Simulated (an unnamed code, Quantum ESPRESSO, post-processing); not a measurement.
## vacuum gap of 6.0 Å between two Na(110) faces: ballistic transmission

The cell holds 12 atoms: 12 Na. Its edges and angles: a = 4.200 Å, b = 3.637 Å, c = 38.668 Å, α = 90.0°, β = 90.0°, γ = 54.7°. It derives from Na. Regions: left lead, 6 atoms (6 Na); right lead, 6 atoms (6 Na). The structure is stacked along c, and the current runs across the ab planes.

```xyz
12
Lattice="4.2000 0.0000 0.0000 2.1000 2.9698 0.0000 0.0000 0.0000 38.6683" Properties=species:S:1:pos:R:3
Na    0.0000    0.0000    0.0000
Na    2.1000    0.0000    2.9698
Na    0.0000    0.0000    5.9397
Na    2.1000    0.0000    8.9095
Na    0.0000    0.0000   11.8794
Na    2.1000    0.0000   14.8492
Na    0.0000    0.0000   20.8492
Na    2.1000    0.0000   23.8191
Na    0.0000    0.0000   26.7889
Na    2.1000    0.0000   29.7588
Na    0.0000    0.0000   32.7286
Na    2.1000    0.0000   35.6985
```

| Property | Result |
| --- | --- |
| method | plane-wave DFT, LDA, GBRV ultrasoft pseudopotentials (and 3 further levels or steps) |
| program | Quantum ESPRESSO 7.5, the unnamed code and post-processing |
| settings of one run | cutoff 40 Ry, smearing, Marzari-Vanderbilt smearing, smearing width 0.01 Ry, SCF threshold 1.00e-7 Ry, gbrv-lda-1.5 potentials, 7×8×1 k-mesh, mpi ranks 2, pools 2, omp threads 1 |
| notes | Points with over 2.5 times the mean carry 55 % of T, so the mean leans on few points, and the mesh was not tested. The geometry is as built, not relaxed, and the leads are short. Semilocal functionals lack the image potential in a vacuum gap. |
| conductance from T at the Fermi level, a cell (G₀ = 2e²/h) | 0.124 G₀ |
| conductance per area | 77.1 S/μm² |
| lead channels per spin | 0.91 |
| the same conductance by the unnamed code | 0.126 G₀ |

The junction conducts 0.124 G₀ a cell at the Fermi level (LDA, GBRV ultrasoft). At the Fermi level the junction passes 14 % of what the leads offer.

Measured cost of this study's runs, whether or not they are used above (LDA, Na, 12 atoms), on shared hosts:

| program | run | k-mesh | cutoff | hardware | wall time |
| --- | --- | --- | --- | --- | --- |
| unnamed code | SCF and transmission | 7×8×1 | 420 eV | 2 threads of Arm Neoverse N1 | 4.2 min |

Each time is that of one step. Some steps read the files of earlier runs, which need not all be listed here.

[Logs are printed without paths, hosts, clocks, repeated set-up lines and the standing remarks that a program may print on its own settings, such as how far it seeks lower states.]

[Hosts, paths, dates, database ids (printed as entryN), source tags and the programs' standing remarks are cut or masked in the printed files.]

[Maps of the electrostatic potential energy from the unnamed code leave out the sawtooth potential of an applied field or a dipole correction, so their vacuum need not be flat; planar profiles and work functions include it.]
